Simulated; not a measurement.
Records of electronic-structure calculations.

1T-CaF2 bilayer (AB) in a perpendicular field. The cell holds 6 atoms: 4 F and 2 Ca. Cell: a = 3.724 Å, b = 3.724 Å, c = 23.079 Å, α = 90.0°, β = 90.0°, γ = 120.0°. Regions: layer 1: 1T-CaF2, 3 atoms (2 F and 1 Ca); layer 2: 1T-CaF2, 3 atoms (2 F and 1 Ca). Vacuum lies along c. The calculation used plane-wave DFT, PBE-D4, built-in PAW (and 10 further levels or steps), with cutoff 420 eV, 18×18×1 k-mesh, smearing width 0.02585 eV, 2 layers, stack 1T-CaF2 bilayer (AB) in one of its runs. The gap without field is 6.98 eV. The ionisation energy, upper face is 8.47 eV. The electron affinity, upper face is 1.49 eV. The equivalent conductor thickness, atoms held is 3.88 Å and the equivalent conductor thickness, atoms relaxed is 6.40 Å. The equivalent conductor thickness, LDA is 3.91 Å, the equivalent conductor thickness, PBE is 3.88 Å and the equivalent conductor thickness, r2SCAN is 3.73 Å. The equivalent conductor thickness, HSE06 is 3.62 Å. It took 19 runs, 3.5 min in all on 4 threads of Intel Xeon Platinum 8488C (Sapphire Rapids), shared host (the runs of this entry). The induced dipole equals that of a perfect conductor 3.88 Å thick, while the outer atoms lie 5.08 Å apart; an out-of-plane ε follows only once a thickness t is chosen, by 1 − 1/ε = 3.88 Å / t. The gap goes from 6.98 eV to 6.06 eV at 0.35 V/Å. In a field the lowest empty level of a wide-gap layer can be a state in the vacuum, whose place depends on the cell. The program's warnings: xc potential rough in thin density. Across the functionals the thickness runs from 3.62 to 3.91 Å; those runs use a coarser k-mesh, so they are to be compared with each other. Semilocal functionals give gaps that are too small, and excitons are not included.

F-SiSi-F chair monolayer in a perpendicular field. The cell holds 4 atoms: 2 F and 2 Si. Cell: a = 3.922 Å, b = 3.922 Å, c = 21.929 Å, α = 90.0°, β = 90.0°, γ = 120.0°. Vacuum lies along c. The calculation used plane-wave DFT, r2SCAN-D4, built-in PAW (and 9 further levels or steps), with cutoff 500 eV, 18×18×1 k-mesh, smearing width 0.02585 eV, 1 layers, stack F-SiSi-F chair monolayer in one of its runs. The gap without field is 0.815 eV. The ionisation energy, upper face is 6.50 eV. The electron affinity, upper face is 5.68 eV, the equivalent conductor thickness, atoms held is 3.19 Å and the equivalent conductor thickness, LDA is 3.28 Å. The equivalent conductor thickness, PBE is 3.27 Å. The equivalent conductor thickness, r2SCAN is 3.19 Å. The equivalent conductor thickness, HSE06 is 3.16 Å. It took 17 runs, 3.1 min in all on 4 threads of Intel Xeon Platinum 8488C (Sapphire Rapids), shared host (the runs of this entry). The induced dipole equals that of a perfect conductor 3.19 Å thick, while the outer atoms lie 3.93 Å apart; an out-of-plane ε follows only once a thickness t is chosen, by 1 − 1/ε = 3.19 Å / t. The gap stays within 0.01 eV of 0.82 eV over the fields run, up to 0.35 V/Å in size. The program's warnings: xc potential rough in thin density. Across the functionals the thickness runs from 3.16 to 3.28 Å; those runs use a coarser k-mesh, so they are to be compared with each other. Semilocal functionals give gaps that are too small, and excitons are not included.

[Hosts, paths, dates, database ids (printed as entryN), source tags and the programs' standing remarks are cut or masked in the printed files.]

[Maps of the electrostatic potential energy from the program leave out the sawtooth potential of an applied field or a dipole correction, so their vacuum need not be flat; planar profiles and work functions include it.]
